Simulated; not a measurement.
# Li2PtSe2 (built on the sites of a database entry of Rb2PdSe2): phonon inputs changed

Wanted: the effect of changed and faulty phonon settings on Li2PtSe2 (built on the sites of a database entry of Rb2PdSe2).

Calculated with an electronic-structure code; DFT PBEsol, scalar-relativistic, plane waves, PAW.

Most raw output is cut from this account.

The structure was built from a prototype and need not be the compound's stable phase.

**1. Set-up**

It takes space group Immm (No. 71, orthorhombic). Conventional cell: a = 3.593 Å, b = 6.714 Å, c = 7.869 Å, α = 90.00°, β = 90.00°, γ = 90.00°. Nearest to Li lie 6 Se at 2.74 to 3.03 Å and 2 Pt at 2.81 Å. Nearest to Pt lie 4 Se at 2.46 Å. Nearest to Se lie 2 Pt at 2.46 Å and 6 Li at 2.74 to 3.03 Å. Farther neighbours and most contacts between anions are not listed.

**2. Zone-centre response**

The cell comes from relaxations at this level that are not shown. The zone centre is the only wavevector solved here; it holds the modes that light can see, as far as symmetry allows. No field response is asked, since the mesh shows no gap.

input.yaml reads:

```yaml
crystal:
  lattice:
    - [-1.7963689909, 3.3570653113, 3.9347253246]
    - [1.7963689909, -3.3570653113, 3.9347253246]
    - [1.7963689909, 3.3570653113, -3.9347253246]
  atoms:
    - { symbol: Li, position: [0.7248885453, 0.2248885453, 0.5] }
    - { symbol: Li, position: [0.2751114547, 0.7751114547, 0.5] }
    - { symbol: Pt, position: [0.0, 0.0, 0.0] }
    - { symbol: Se, position: [0.2500564852, 0.5, 0.7500564852] }
    - { symbol: Se, position: [0.7499435148, 0.5, 0.2499435148] }
kpoints:
  mp_grid: { grid: [12, 12, 12] }
hamiltonian:
  xc: pbesol
scf:
  occupations: { method: methfessel_paxton, width: 0.2 }
output:
  eigenvalues: true
phonons:
  method: dfpt
```

The run is started by

```console
dft run input.yaml --threads 8 --pin off --max-ram 14336MiB --backend cpu --events-out ev --progress --plain --runs-dir out
```

Run time: 3 min. Hardware: 8 threads of Intel Xeon Platinum 8375C at 2.90GHz (Ice Lake), shared host; peak memory 4.6 GiB; 21 min of CPU time.

Numbers from this step:

```yaml
volume_per_atom: 18.98 Å³
gap_on_the_k_mesh: 0 eV
sum_rule_residual_before_enforcement: 2.27e-5 eV/Å²
point_group: mmm
highest_optical_mode_at_the_zone_centre_no_lo_to_term: 287.3 cm⁻¹
lowest_optical_zone_centre_mode: 23.19 cm⁻¹
```

Patterns of degenerate modes are one choice out of their space. Modes at Γ, with each element's share of the kinetic energy:

| mode | frequency (cm⁻¹) | symmetry | Li % | Pt % | Se % |
| --- | --- | --- | --- | --- | --- |
| 1 | 0.0 | acoustic | 4 | 53 | 43 |
| 2 | 0.0 | acoustic | 4 | 53 | 43 |
| 3 | 0.0 | acoustic | 4 | 53 | 43 |
| 4 | 23.2 | B3g | 35 | 0 | 65 |
| 5 | 40.4 | B2u | 96 | 3 | 1 |
| 6 | 84.7 | B3u | 92 | 0 | 8 |
| 7 | 108.3 | B1u | 1 | 46 | 52 |
| 8 | 119.2 | B2g | 100 | 0 | 0 |
| 9 | 127.9 | B3g | 65 | 0 | 35 |
| 10 | 174.1 | B1g | 0 | 0 | 100 |
| 11 | 206.1 | Ag | 3 | 0 | 97 |
| 12 | 208.4 | B2u | 0 | 44 | 56 |
| 13 | 224.2 | B3u | 4 | 47 | 49 |
| 14 | 266.6 | B1u | 95 | 0 | 5 |
| 15 | 287.3 | Ag | 97 | 0 | 3 |

Displacements in mode 4 (23.2 cm⁻¹), the largest set to 1:
```
Li1  0.00  1.00  0.00
Li2  0.00 -1.00  0.00
Pt3  0.00  0.00  0.00
Se4  0.00  0.00  0.41
Se5  0.00  0.00 -0.41
```

Displacements in mode 13 (224.2 cm⁻¹), the largest set to 1:
```
Li1 -0.98  0.00  0.00
Li2 -0.98  0.00  0.00
Pt3  0.88  0.00  0.00
Se4 -1.00  0.00  0.00
Se5 -1.00  0.00  0.00
```

Before it was imposed, the acoustic sum rule was missed by 2.3e-5 eV/Å². Small misses are needed for a sound result but don't prove that mesh and cutoff are converged. The lowest optical mode is real, 23.2 cm⁻¹.

**3. Test: the unrelaxed cell**

The change under test: the unrelaxed cell. Away from rest the second derivatives are not those of a minimum. Against the base run the input also has a 2×2×2 q mesh and a cap on SCF iterations.

input.yaml reads:

```yaml
crystal:
  lattice:
    - [-1.46023, 2.94017, 3.90015]
    - [1.46023, -2.94017, 3.90015]
    - [1.46023, 2.94017, -3.90015]
  atoms:
    - { symbol: Li, position: [0.69403938, 0.19403938, 0.5] }
    - { symbol: Li, position: [0.30596062, 0.80596062, 0.5] }
    - { symbol: Pt, position: [0.0, 0.0, 0.0] }
    - { symbol: Se, position: [0.2127809, 0.5, 0.7127809] }
    - { symbol: Se, position: [0.7872191, 0.5, 0.2872191] }
kpoints:
  mp_grid: { grid: [12, 12, 12] }
hamiltonian:
  xc: pbesol
scf:
  occupations: { method: methfessel_paxton, width: 0.2 }
  max_iter: 70
output:
  eigenvalues: true
phonons:
  method: dfpt
  qmesh: [2, 2, 2]
  temperatures: { t_max: 1000, t_step: 50 }
  qpath:
    path:
      - [[0.0, 0.0, 0.0], [0.5, 0.5, -0.5], [0.30210774, 0.69789226, -0.30210774]]
      - [[-0.30210774, 0.30210774, 0.30210774], [0.0, 0.0, 0.0], [0.43198297, -0.43198297, 0.43198297]]
      - [[0.56801703, 0.43198297, -0.43198297], [0.5, 0.5, -0.5]]
      - [[0.0, 0.0, 0.0], [0.0, 0.5, 0.0], [0.25, 0.25, 0.25], [0.5, 0.0, 0.0], [0.0, 0.0, 0.0], [0.0, 0.0, 0.5], [0.25, 0.25, 0.25]]
    npoints: 10
```

Elapsed: 9 min, on 8 threads; peak memory 4.2 GiB.

The run finished. A setting was moved off its sound value on purpose, so it serves as a test and not as the result.

The fault put into the input: phonons at the unrelaxed input cell.

**4. Test: a typed displacement of 0.03 Å**

The change under test: a typed displacement of 0.03 Å. A short step drowns in force noise and a long one picks up anharmonic terms. Against the base run the input also has finite displacements, to which this key belongs, in place of linear response, in the unit cell.

input.yaml reads:

```yaml
crystal:
  lattice:
    - [-1.7963689909, 3.3570653113, 3.9347253246]
    - [1.7963689909, -3.3570653113, 3.9347253246]
    - [1.7963689909, 3.3570653113, -3.9347253246]
  atoms:
    - { symbol: Li, position: [0.7248885453, 0.2248885453, 0.5] }
    - { symbol: Li, position: [0.2751114547, 0.7751114547, 0.5] }
    - { symbol: Pt, position: [0.0, 0.0, 0.0] }
    - { symbol: Se, position: [0.2500564852, 0.5, 0.7500564852] }
    - { symbol: Se, position: [0.7499435148, 0.5, 0.2499435148] }
kpoints:
  mp_grid: { grid: [12, 12, 12] }
hamiltonian:
  xc: pbesol
scf:
  occupations: { method: methfessel_paxton, width: 0.2 }
output:
  eigenvalues: true
phonons:
  method: fd
  supercell: [1, 1, 1]
  amplitude: 0.03
```

It took 99 s on 8 threads; peak memory 1.7 GiB; 13 min of CPU time.

This step gave:

| Item | Value |
| --- | --- |
| sum-rule residual before enforcement | 0.004495 eV/Å² |
| highest optical mode at the zone centre (no LO-TO term) | 287.5 cm⁻¹ |
| lowest optical zone-centre mode | 23.15 cm⁻¹ |

Patterns of degenerate modes are one choice out of their space. The modes at Γ (shares of kinetic energy by element, %):

| mode | frequency (cm⁻¹) | symmetry | Li % | Pt % | Se % |
| --- | --- | --- | --- | --- | --- |
| 1 | 0.0 | acoustic | 4 | 53 | 43 |
| 2 | 0.0 | acoustic | 4 | 53 | 43 |
| 3 | 0.0 | acoustic | 4 | 53 | 43 |
| 4 | 23.1 | B3g | 35 | 0 | 65 |
| 5 | 41.5 | B2u | 96 | 3 | 1 |
| 6 | 84.8 | B3u | 92 | 0 | 8 |
| 7 | 108.2 | B1u | 1 | 46 | 52 |
| 8 | 119.3 | B2g | 100 | 0 | 0 |
| 9 | 128.2 | B3g | 65 | 0 | 35 |
| 10 | 174.1 | B1g | 0 | 0 | 100 |
| 11 | 206.1 | Ag | 3 | 0 | 97 |
| 12 | 208.5 | B2u | 0 | 44 | 56 |
| 13 | 224.3 | B3u | 4 | 47 | 49 |
| 14 | 266.8 | B1u | 95 | 0 | 5 |
| 15 | 287.5 | Ag | 97 | 0 | 3 |

With finite displacements and a typed displacement of 0.03 Å in place of linear response, the modes at Γ move by up to 1.1 cm⁻¹.

**5. Outcome**

* highest optical mode at the zone centre (no LO-TO term), base: 287 cm⁻¹
* lowest optical zone-centre mode, base: 23.2 cm⁻¹
* highest optical mode at the zone centre (no LO-TO term), a typed displacement of 0.03 Å: 288 cm⁻¹
* lowest optical zone-centre mode, a typed displacement of 0.03 Å: 23.1 cm⁻¹

Of the tests that ran, the largest move (494.2 cm⁻¹) comes with the unrelaxed cell. With the unrelaxed cell the modes at Γ move by up to 494.2 cm⁻¹, and the result is not to be trusted. With finite displacements and a typed displacement of 0.03 Å in place of linear response, the modes at Γ move by up to 1.1 cm⁻¹. With no gap, or one that is small against the smearing, the frequencies hang on the k mesh and the smearing, most of all near Kohn anomalies. Spin-orbit coupling is left out, which can matter for the heavy elements here. The starting cell was built on a prototype and not taken from a measurement, so the phase need not exist. These are harmonic frequencies at zero temperature: anharmonic shifts, linewidths and thermal expansion are left out.

[Logs are printed without paths, hosts, clocks, repeated set-up lines and the standing remarks that a program may print on its own settings, such as how far it seeks lower states.]

[Hosts, paths, dates, database ids (printed as entryN), source tags and the programs' standing remarks are cut or masked in the printed files.]
